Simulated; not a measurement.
# 1 ML Cr on Rh(001), 1 substrate layers: parallel and opposed starts

A self-consistent run ends on one state, which hangs on the start. Several orders of 1 ML Cr on Rh(001), 1 substrate layers are therefore started and their energies compared.

Calculated with an electronic-structure code; PBE; plane-wave spin-polarised DFT, collinear, PAW, relaxation of atoms; PAW set soft_1.

### 1. The structure

The cell holds 2 atoms: 1 Rh and 1 Cr. Its edges and angles: a = 2.684 Å, b = 2.684 Å, c = 15.809 Å, α = 90.0°, β = 90.0°, γ = 90.0°. pseudomorphic film on a typed substrate lattice, hard-sphere layer spacings, unrelaxed, 14 A of vacuum. Vacuum lies along c.

### 2. A first, coarse relaxation

The free atoms are relaxed at fixed cell.

The input, input.yaml:

```yaml
crystal:
  lattice:
    - [2.683965, 0.0, 0.0]
    - [0.0, 2.683965, 0.0]
    - [0.0, 0.0, 15.809132]
  atoms:
    - { symbol: Rh, position: [0.0, 0.0, 0.442782] }
    - { symbol: Cr, position: [0.5, 0.5, 0.557218], spin: 2.5 }
magnetization:
  spin_polarized: true
kpoints:
  mp_grid: { grid: [8, 8, 1] }
hamiltonian:
  xc: pbe
  pseudopotentials: { kind: paw, paw: { folder: soft_1 } }
scf:
  occupations: { method: fermi_dirac, width: 0.1 }
  lower_state_search: "off"
relax:
  adjacent_minimum: "off"
  f_tol: 0.05
  max_steps: 40
```

Launch:

```console
> dft run input.yaml --threads 4 --pin off --max-ram 8192MiB --backend cpu --events-out ev --progress --plain --runs-dir out
```

Numbers of over 12 decimals in the logs are rounded to 6 here.

What it wrote:

```text
Engine: dft, aarch64-unknown-linux-gnu
Pseudopotentials: kind: paw
Pseudopotential: Rh, paw, valence charge 17, recommended cutoff 420 eV (normal), soft_1/Rh.paw
Pseudopotential: Cr, paw, valence charge 14, recommended cutoff 420 eV (normal), soft_1/Cr.paw
Functional definition: PBE
  parameter kappa = 0.804
  parameter beta = 0.066725
  exchange = pbe_x(kappa = kappa, mu = beta*pi^2/3)
  correlation = pbe_c(beta = beta)
Crystal: 2 atoms, lattice volume = 113.884 Å³
Basis set: ecut = 420 eV, 2225 PW (Γ), exchange–correlation on 36×36×216 points (8 copies of the dense FFT grid, shifted against one another)
Bands: 21, of which v1, the nominal top of the filled ones, is band 16 counted from 1 (15 counted from 0)
Symmetry: 8 space group operations
Space group: P4mm (ITA 99), of the structure as read, at distance tolerance 4.8e-5 Å
Magnetic group: BNS 99.163 (UNI 823), of the structure as read, at distance tolerance 4.8e-5 Å
k-points: 15 of 64
Non-local potential: Rh, projectors of the file, l = 0: 3, l = 1: 2, l = 2: 2, l = 3: 1
Non-local potential: Cr, projectors of the file, l = 0: 3, l = 1: 2, l = 2: 3, l = 3: 1
PAW form: soft (Blöchl's): semilocal exchange-correlation on the pseudo side does not see the compensation charge
PAW one-centre angular grid: Rh, 590 points (default); XC on 64 Gauss nodes
PAW one-centre angular grid: Cr, 590 points (default); XC on 64 Gauss nodes
Initial density: superposition of atomic densities (neutral atoms: chi_scale 0, normalization atom)
Starting moments: Σ|m| = 2.5 μB on 1 of 2 sites
Initial wavefunctions: pseudopotential atomic-orbital guess
Functional: x = pbe(κ = 0.804, μ = 0.219515), c = pbe(β = 0.066725)
SCF iter   1: F=—  HF=-9780.497739 eV  |F-HF|=—  |Δ(HF+E_count)|=         —  Δρ=8.59e-2 (↑8.59e-2 ↓2.71e-2)  dr2=2.51e1  dr2_m=1.24e0  M=1.880 μB ∫|m|=1.951 μB  β_m=0.30  ethr=3.10e-3  ⟨swp⟩=7.4  Hψ=3246  notcnv=0
preconditioner: auto → LDOS  [metal: Δε(μ)=0.054 eV  Ē_g=5.430 eV  σ=0.100 eV  W_gap=0.13  n_scr=10 (ndim 8)  ℏωp=13.5 eV  f_vac=0.630  D(μ)=3.12/eV (n_scr^D=10)]
spin=Collinear: LDOS preconditioning applied to the charge; magnetization (m = ρ↑ − ρ↓) channel mixes plain (no charge-response kernel on spin).
SCF iter   2: F=—  HF=-9778.598906 eV  |F-HF|=—  |Δ(HF+E_count)|=    1.90e0  Δρ=4.76e-2 (↑4.76e-2 ↓2.25e-2)  dr2=1.23e1  dr2_m=2.92e-1  M=2.062 μB ∫|m|=2.194 μB  β_m=0.30  ethr=3.10e-3  ⟨swp⟩=3.4  Hψ=1623  notcnv=0
SCF iter   3: F=—  HF=-9777.965866 eV  |F-HF|=—  |Δ(HF+E_count)|=   6.33e-1  Δρ=1.11e-2 (↑1.11e-2 ↓1.02e-2)  dr2=3.32e-1  dr2_m=3.82e-2  M=2.466 μB ∫|m|=2.591 μB  β_m=1.00  ethr=3.10e-3  ⟨swp⟩=2.7  Hψ=1231  notcnv=0
SCF iter   4: F=—  HF=-9778.116992 eV  |F-HF|=—  |Δ(HF+E_count)|=   1.51e-1  Δρ=8.15e-3 (↑6.61e-3 ↓8.15e-3)  dr2=3.91e-1  dr2_m=5.93e-3  M=2.586 μB ∫|m|=2.746 μB  β_m=1.00  ethr=1.07e-3  ⟨swp⟩=2.2  Hψ=1184  notcnv=0
SCF iter   5: F=—  HF=-9778.186289 eV  |F-HF|=—  |Δ(HF+E_count)|=   6.93e-2  Δρ=8.94e-3 (↑8.94e-3 ↓4.09e-3)  dr2=1.67e-1  dr2_m=3.36e-2  M=2.784 μB ∫|m|=2.963 μB  β_m=1.00  ethr=1.07e-3  ⟨swp⟩=2.0  Hψ=794  notcnv=0
SCF iter   6: F=—  HF=-9778.211636 eV  |F-HF|=—  |Δ(HF+E_count)|=   2.53e-2  Δρ=4.52e-3 (↑4.52e-3 ↓3.08e-3)  dr2=5.98e-3  dr2_m=1.35e-2  M=2.938 μB ∫|m|=3.118 μB  β_m=1.00  ethr=5.40e-4  ⟨swp⟩=2.0  Hψ=821  notcnv=0
SCF iter   7: F=—  HF=-9778.229755 eV  |F-HF|=—  |Δ(HF+E_count)|=   1.81e-2  Δρ=3.45e-3 (↑3.32e-3 ↓3.45e-3)  dr2=1.76e-2  dr2_m=1.08e-2  M=3.090 μB ∫|m|=3.268 μB  β_m=1.00  ethr=1.93e-5  ⟨swp⟩=2.5  Hψ=1058  notcnv=0
SCF iter   8: F=—  HF=-9778.242736 eV  |F-HF|=—  |Δ(HF+E_count)|=   1.30e-2  Δρ=2.87e-3 (↑2.87e-3 ↓2.64e-3)  dr2=1.35e-3  dr2_m=7.57e-3  M=3.215 μB ∫|m|=3.394 μB  β_m=1.00  ethr=1.93e-5  ⟨swp⟩=2.1  Hψ=1043  notcnv=0
SCF iter   9: F=—  HF=-9778.256272 eV  |F-HF|=—  |Δ(HF+E_count)|=   1.35e-2  Δρ=3.63e-3 (↑3.63e-3 ↓2.27e-3)  dr2=6.54e-3  dr2_m=8.38e-3  M=3.335 μB ∫|m|=3.515 μB  β_m=1.00  ethr=4.37e-6  ⟨swp⟩=2.1  Hψ=976  notcnv=0
SCF iter  10: F=—  HF=-9778.264731 eV  |F-HF|=—  |Δ(HF+E_count)|=   8.46e-3  Δρ=1.72e-3 (↑1.36e-3 ↓1.72e-3)  dr2=5.02e-4  dr2_m=2.28e-3  M=3.402 μB ∫|m|=3.588 μB  β_m=1.00  ethr=4.37e-6  ⟨swp⟩=2.3  Hψ=1208  notcnv=0
SCF iter  11: F=—  HF=-9778.276580 eV  |F-HF|=—  |Δ(HF+E_count)|=   1.18e-2  Δρ=2.88e-3 (↑2.88e-3 ↓1.63e-3)  dr2=4.09e-3  dr2_m=4.89e-3  M=3.487 μB ∫|m|=3.674 μB  β_m=1.00  ethr=1.62e-6  ⟨swp⟩=2.4  Hψ=1143  notcnv=0
SCF iter  12: F=—  HF=-9778.282886 eV  |F-HF|=—  |Δ(HF+E_count)|=   6.31e-3  Δρ=1.21e-3 (↑7.43e-4 ↓1.21e-3)  dr2=1.88e-3  dr2_m=5.42e-4  M=3.521 μB ∫|m|=3.713 μB  β_m=1.00  ethr=1.62e-6  ⟨swp⟩=3.0  Hψ=1361  notcnv=0
SCF iter  13: F=—  HF=-9778.289591 eV  |F-HF|=—  |Δ(HF+E_count)|=   6.71e-3  Δρ=1.87e-3 (↑1.87e-3 ↓1.27e-3)  dr2=6.69e-4  dr2_m=2.51e-3  M=3.576 μB ∫|m|=3.770 μB  β_m=1.00  ethr=1.62e-6  ⟨swp⟩=2.0  Hψ=1088  notcnv=0
SCF iter  14: F=—  HF=-9778.293021 eV  |F-HF|=—  |Δ(HF+E_count)|=   3.43e-3  Δρ=1.33e-3 (↑1.33e-3 ↓7.59e-4)  dr2=6.27e-4  dr2_m=1.06e-3  M=3.614 μB ∫|m|=3.812 μB  β_m=1.00  ethr=1.62e-6  ⟨swp⟩=2.1  Hψ=898  notcnv=0
SCF iter  15: F=—  HF=-9778.296151 eV  |F-HF|=—  |Δ(HF+E_count)|=   3.13e-3  Δρ=6.63e-4 (↑3.38e-4 ↓6.63e-4)  dr2=3.45e-4  dr2_m=2.03e-4  M=3.631 μB ∫|m|=3.834 μB  β_m=0.30  ethr=1.62e-6  ⟨swp⟩=2.0  Hψ=1108  notcnv=0
Mixer restart at iter 15: flushing history
spin-set hold released at iteration 15 (site moments contracting): the magnetisation degrees of freedom join the quasi-Newton model from the next iteration; the mixer history was flushed
SCF iter  16: F=—  HF=-9778.299033 eV  |F-HF|=—  |Δ(HF+E_count)|=   2.88e-3  Δρ=8.82e-4 (↑8.82e-4 ↓8.16e-4)  dr2=1.64e-5  dr2_m=7.52e-4  M=3.649 μB ∫|m|=3.853 μB  β_m=0.65  ethr=1.11e-6  ⟨swp⟩=2.0  Hψ=859  notcnv=0
SCF iter  17: F=—  HF=-9778.302958 eV  |F-HF|=—  |Δ(HF+E_count)|=   3.92e-3  Δρ=9.95e-4 (↑9.95e-4 ↓9.00e-4)  dr2=8.25e-5  dr2_m=9.16e-4  M=3.688 μB ∫|m|=3.899 μB  β_m=0.82  ethr=5.30e-8  ⟨swp⟩=3.1  Hψ=1394  notcnv=0
SCF iter  18: F=—  HF=-9778.303976 eV  |F-HF|=—  |Δ(HF+E_count)|=   1.02e-3  Δρ=1.02e-3 (↑1.02e-3 ↓3.53e-4)  dr2=7.32e-4  dr2_m=4.29e-4  M=3.724 μB ∫|m|=3.944 μB  β_m=0.84  ethr=5.30e-8  ⟨swp⟩=3.0  Hψ=1391  notcnv=0
SCF iter  19: F=—  HF=-9778.303967 eV  |F-HF|=—  |Δ(HF+E_count)|=   8.52e-6  Δρ=1.67e-4 (↑1.67e-4 ↓1.22e-4)  dr2=9.22e-5  dr2_m=1.26e-5  M=3.730 μB ∫|m|=3.955 μB  β_m=0.75  ethr=5.30e-8  ⟨swp⟩=3.0  Hψ=1381  notcnv=0
SCF iter  20: F=-9778.303969 eV  HF=-9778.303967 eV  |F-HF|=1.34e-6  |Δ(HF+E_count)|=   2.58e-7  Δρ=6.78e-5 (↑4.16e-5 ↓6.78e-5)  dr2=9.13e-6  dr2_m=2.41e-6  M=3.732 μB ∫|m|=3.959 μB  ethr=5.30e-8  ⟨swp⟩=5.0  Hψ=1991  notcnv=0
SCF 1 converged in 20 iterations: F = -9778.303969 eV  dr2 = 9.13e-6
[...]
relax step   1: F+E_penalty+E_count = -9778.30396880 eV  Δ(F+E_penalty+E_count) = +0.000e0 eV  max|allowed force component| = 1.091e0 eV/Å  Δτ_max = 0.0000 Å  (20 SCF iters, dr2 threshold 6.25e-5 eV, accepted)
[...]
relax step   2: F+E_penalty+E_count = -9778.41951669 eV  Δ(F+E_penalty+E_count) = -1.155e-1 eV  max|allowed force component| = 3.309e-1 eV/Å  Δτ_max = 0.0783 Å  (7 SCF iters, dr2 threshold 7.44e-5 eV, accepted)
[...]
relax step   4: F+E_penalty+E_count = -9778.42890508 eV  Δ(F+E_penalty+E_count) = -5.548e-6 eV  max|allowed force component| = 3.663e-3 eV/Å  Δτ_max = 0.0000 Å  (6 SCF iters, accepted)
SCF converged after 6 iterations
Magnetization: 3.3795 μB (17.1897 up, 13.8103 down)
Absolute magnetization: 3.5896 μB (∫|ρ↑−ρ↓|, with the PAW one-centre terms)
Spin contamination: 0.1798 ħ² per cell (⟨S²⟩ above its minimum at these occupations)
Per-site moments (μB) at R_I (Å): [(0.024024, 1.023124), (2.685437, 1.023124)]
Free energy (F): -9778.428905 eV
Harris-Foulkes:  -9778.428905 eV  (|F-HF|=8.25e-9)
Internal energy: -9778.328156 eV  (E = F + TS)
E sigma→0 (E₀):  -9778.378530 eV
Entropy (-TS):   -0.100749 eV (-50.375 meV/atom)
Fermi energy:    1.466509 eV
--- Per-component energies (eV) ---
  E_band       = -826.527012
  E_kinetic    = 839.858477
  E_local      = -23462.793777  (includes V_loc(G=0)·N_el)
  E_nonlocal   = 348.124353
  E_hartree    = 11206.466925
  E_xc         = -315.230004
  E_vxc        = -397.293308  (∫ρ·V_xc dr)
  E_paw        = -4827.435176  (= ΣΔE_a)
  E_vpaw       = -567.368902  (= ΣTr[D̂ρ^β])
  E_aug_tail   = 0.001004  (compensation charges beyond the density's cutoff)
  E_ewald      = 6432.680043
  E_smearing   = -0.100749  (= −TS)
  E_closure    = 0.000000  (closes the sum)
  Σ components = -9778.428905   (vs F -9778.428905, Δ=0.00e0)
--- Forces (eV/Å), atoms counted from 1 ---
  atom   1  Rh    -0.00000000     0.00000000    -0.00368540
  atom   2  Cr     0.00000000    -0.00000000     0.00364126
  max |Σ_I F_I| component: 4.41e-5 eV/Å
--- Relaxed structure (4 steps of the walk, 4 accepted, 0 SCFs on fresh bases) ---
  F+E_penalty+E_count = -9778.42890508 eV   max|allowed force component| = 3.663e-3 eV/Å
  atoms:
    - { symbol: Rh, position: [7.681992534305778e-18, 0.0, 0.449495] }
    - { symbol: Cr, position: [0.5, 0.5, 0.550505] }
```

Elapsed: 8.6 s, on 4 threads of Arm Neoverse V1, shared host; peak memory 0.43 GiB; 31 s of CPU time.

The steps of the relaxation:

```tsv
step	energy less that of the first step (eV)	largest force component (eV/Å)
1	0.0000	1.0910
2	-0.1155	0.3309
3	-0.1249	0.0043
4	-0.1249	0.0037
```

Forces are held to the 8 operations that the run works with; a distortion that breaks them can't arise in this run.

The atoms that moved most (Å):

```tsv
atom	dx	dy	dz	length
Rh1	0.000	0.000	0.106	0.106
Cr2	0.000	0.000	-0.106	0.106
```

Final coordinates:

```xyz
2
Lattice="2.6840 0.0000 0.0000 0.0000 2.6840 0.0000 0.0000 0.0000 15.8091" Properties=species:S:1:pos:R:3
Rh    0.0000    0.0000    7.1061
Cr    1.3420    1.3420    8.7030
```

The relaxation ends 62 meV an atom lower, with a largest force component of 0.0037 eV/Å.

### 3. Relaxation

The relaxation goes on from the geometry reached so far.

input.yaml, the sections that differ from step 2:

```yaml
crystal:
  lattice:
    - [2.683965, 0.0, 0.0]
    - [0.0, 2.683965, 0.0]
    - [0.0, 0.0, 15.809132]
  atoms:
    - { symbol: Rh, position: [0.0, 0.0, 0.44949466] }
    - { symbol: Cr, position: [0.5, 0.5, 0.55050534], spin: 2.5 }
kpoints:
  mp_grid: { grid: [12, 12, 1] }
relax:
  adjacent_minimum: "off"
  f_tol: 0.01
  max_steps: 60
# magnetization, hamiltonian, scf: as in step 2
```

What it wrote:

```text
[...]
Crystal: 2 atoms, lattice volume = 113.884 Å³
Basis set: ecut = 420 eV, 2225 PW (Γ), exchange–correlation on 36×36×216 points (8 copies of the dense FFT grid, shifted against one another)
Bands: 21, of which v1, the nominal top of the filled ones, is band 16 counted from 1 (15 counted from 0)
Symmetry: 8 space group operations
[...]
k-points: 28 of 144
[...]
Starting moments: Σ|m| = 2.5 μB on 1 of 2 sites
[...]
SCF iter   1: F=—  HF=-9780.458012 eV  |F-HF|=—  |Δ(HF+E_count)|=         —  Δρ=7.88e-2 (↑7.88e-2 ↓2.56e-2)  dr2=1.86e1  dr2_m=1.09e0  M=2.022 μB ∫|m|=2.076 μB  β_m=0.30  ethr=3.10e-3  ⟨swp⟩=7.4  Hψ=6179  notcnv=0
[...]
SCF iter  19: F=-9778.452864 eV  HF=-9778.452864 eV  |F-HF|=1.43e-7  |Δ(HF+E_count)|=   1.79e-6  Δρ=1.64e-5 (↑1.25e-5 ↓1.64e-5)  dr2=8.97e-7  dr2_m=1.43e-7  M=3.456 μB ∫|m|=3.597 μB  ethr=8.06e-9  ⟨swp⟩=5.0  Hψ=3894  notcnv=0
SCF 1 converged in 19 iterations: F = -9778.452864 eV  dr2 = 8.97e-7
[...]
relax step   1: F+E_penalty+E_count = -9778.45286424 eV  Δ(F+E_penalty+E_count) = +0.000e0 eV  max|allowed force component| = 9.001e-2 eV/Å  Δτ_max = 0.0000 Å  (19 SCF iters, dr2 threshold 2.50e-6 eV, accepted)
[...]
relax step   2: F+E_penalty+E_count = -9778.45329508 eV  Δ(F+E_penalty+E_count) = -4.308e-4 eV  max|allowed force component| = 2.667e-2 eV/Å  Δτ_max = 0.0037 Å  (6 SCF iters, dr2 threshold 5.06e-7 eV, accepted)
[...]
relax step   3: F+E_penalty+E_count = -9778.45333676 eV  Δ(F+E_penalty+E_count) = -4.168e-5 eV  max|allowed force component| = 2.477e-5 eV/Å  Δτ_max = 0.0016 Å  (6 SCF iters, accepted)
SCF converged after 6 iterations
Magnetization: 3.4692 μB (17.2346 up, 13.7654 down)
Absolute magnetization: 3.6408 μB (∫|ρ↑−ρ↓|, with the PAW one-centre terms)
[...]
Per-site moments (μB) at R_I (Å): [(0.070018, 1.025922), (2.716526, 1.025922)]
Free energy (F): -9778.453337 eV
[...]
Internal energy: -9778.366231 eV  (E = F + TS)
E sigma→0 (E₀):  -9778.409784 eV
Entropy (-TS):   -0.087106 eV (-43.553 meV/atom)
Fermi energy:    1.453794 eV
[...]
--- Forces (eV/Å), atoms counted from 1 ---
  atom   1  Rh     0.00000000     0.00000000     0.00000563
  atom   2  Cr    -0.00000000     0.00000000    -0.00004391
  max |Σ_I F_I| component: 3.83e-5 eV/Å
--- Relaxed structure (3 steps of the walk, 3 accepted, 0 SCFs on fresh bases) ---
  F+E_penalty+E_count = -9778.45333676 eV   max|allowed force component| = 2.477e-5 eV/Å
  atoms:
    - { symbol: Rh, position: [-3.805082668621087e-19, 0.0, 0.449162] }
    - { symbol: Cr, position: [0.5, 0.5, 0.550838] }
```

It took 12 s on 4 threads; peak memory 0.48 GiB; 45 s of CPU time.

Relaxation path:

```tsv
step	energy less that of the first step (eV)	largest force component (eV/Å)
1	0.0000	0.0900
2	-0.0004	0.0267
3	-0.0005	0.0000
```

The run keeps the 8 symmetry operations that it works with, so distortions that break them were not tested.

Final coordinates:

```
Rh Cr
1.0
     2.68397    0.00000    0.00000
     0.00000    2.68397    0.00000
     0.00000    0.00000   15.80913
Rh Cr
1 1
Cartesian
  0.0000 0.0000 7.1009
  1.3420 1.3420 8.7083
```

The relaxation ends 0.2 meV an atom lower, with a largest force component of 2.5e-5 eV/Å.

### 4. Run 1 (ferro +)

A self-consistent run from these starting moments shows which magnetic state they lead to.

All moments start parallel, the simplest order.

input.yaml, the sections that differ from step 3:

```yaml
crystal:
  lattice:
    - [2.683965, 0.0, 0.0]
    - [0.0, 2.683965, 0.0]
    - [0.0, 0.0, 15.809132]
  atoms:
    - { symbol: Rh, position: [0.0, 0.0, 0.44916217] }
    - { symbol: Cr, position: [0.5, 0.5, 0.55083783], spin: 2.5 }
checkpoint:
  write: ground.run
  compress: false
  write_wavefunctions: false
  write_every: 100000
# magnetization, kpoints, hamiltonian, scf: as in step 3
# relax: removed
```

What it wrote:

```text
[...]
Crystal: 2 atoms, lattice volume = 113.884 Å³
Basis set: ecut = 420 eV, 2225 PW (Γ)
Bands: 21, of which v1, the nominal top of the filled ones, is band 16 counted from 1 (15 counted from 0)
Symmetry: 8 space group operations
[...]
k-points: 28 of 144
[...]
Starting moments: Σ|m| = 2.5 μB on 1 of 2 sites
[...]
SCF iter   1: F=—  HF=-9780.467264 eV  |F-HF|=—  |Δ(HF+E_count)|=         —  Δρ=7.93e-2 (↑7.93e-2 ↓2.56e-2)  dr2=1.90e1  dr2_m=1.10e0  M=2.008 μB ∫|m|=2.065 μB  β_m=0.30  ethr=3.10e-3  ⟨swp⟩=7.4  Hψ=6177  notcnv=0
[...]
SCF iter  21: F=-9778.453308 eV  HF=-9778.453308 eV  |F-HF|=1.14e-8  |Δ(HF+E_count)|=   4.31e-8  Δρ=3.40e-6 (↑3.40e-6 ↓1.49e-6)  dr2=1.88e-8  dr2_m=4.22e-9  M=3.469 μB ∫|m|=3.619 μB  ethr=3.23e-10  ⟨swp⟩=1.3  Hψ=3094  notcnv=0
SCF 1 converged in 21 iterations: F = -9778.453308 eV  dr2 = 1.88e-8
[...]
SCF converged after 21 iterations
Magnetization: 3.4693 μB (17.2347 up, 13.7653 down)
Absolute magnetization: 3.6410 μB (∫|ρ↑−ρ↓|, with the PAW one-centre terms)
[...]
Per-site moments (μB) at R_I (Å): [(0.069958, 1.025922), (2.716678, 1.025922)]
Free energy (F): -9778.453308 eV
[...]
Internal energy: -9778.366209 eV  (E = F + TS)
E sigma→0 (E₀):  -9778.409759 eV
Entropy (-TS):   -0.087099 eV (-43.549 meV/atom)
Fermi energy:    1.454047 eV
[...]
```

The job ended after 6.9 s (4 threads; peak memory 0.45 GiB; 26 s of CPU time).

Site moment by atom:

```tsv
atom	site moment (μB)
Rh1	0.07
Cr2	2.72
```

The run ends ferromagnetic, with moments up to 2.72 μB.

(Part 1 of 2 ends here.)

[Logs and program files are shortened in this print: banners, set-up blocks, solver, clock and traceback lines can be left out without a mark of their own.]

[Logs are printed without paths, hosts, clocks, repeated set-up lines and the standing remarks that a program may print on its own settings, such as how far it seeks lower states.]

[Hosts, paths, dates, database ids (printed as entryN), source tags and the programs' standing remarks are cut or masked in the printed files.]

[Where a cell is said to come from a database of computed structures, the database is the Materials Project.]
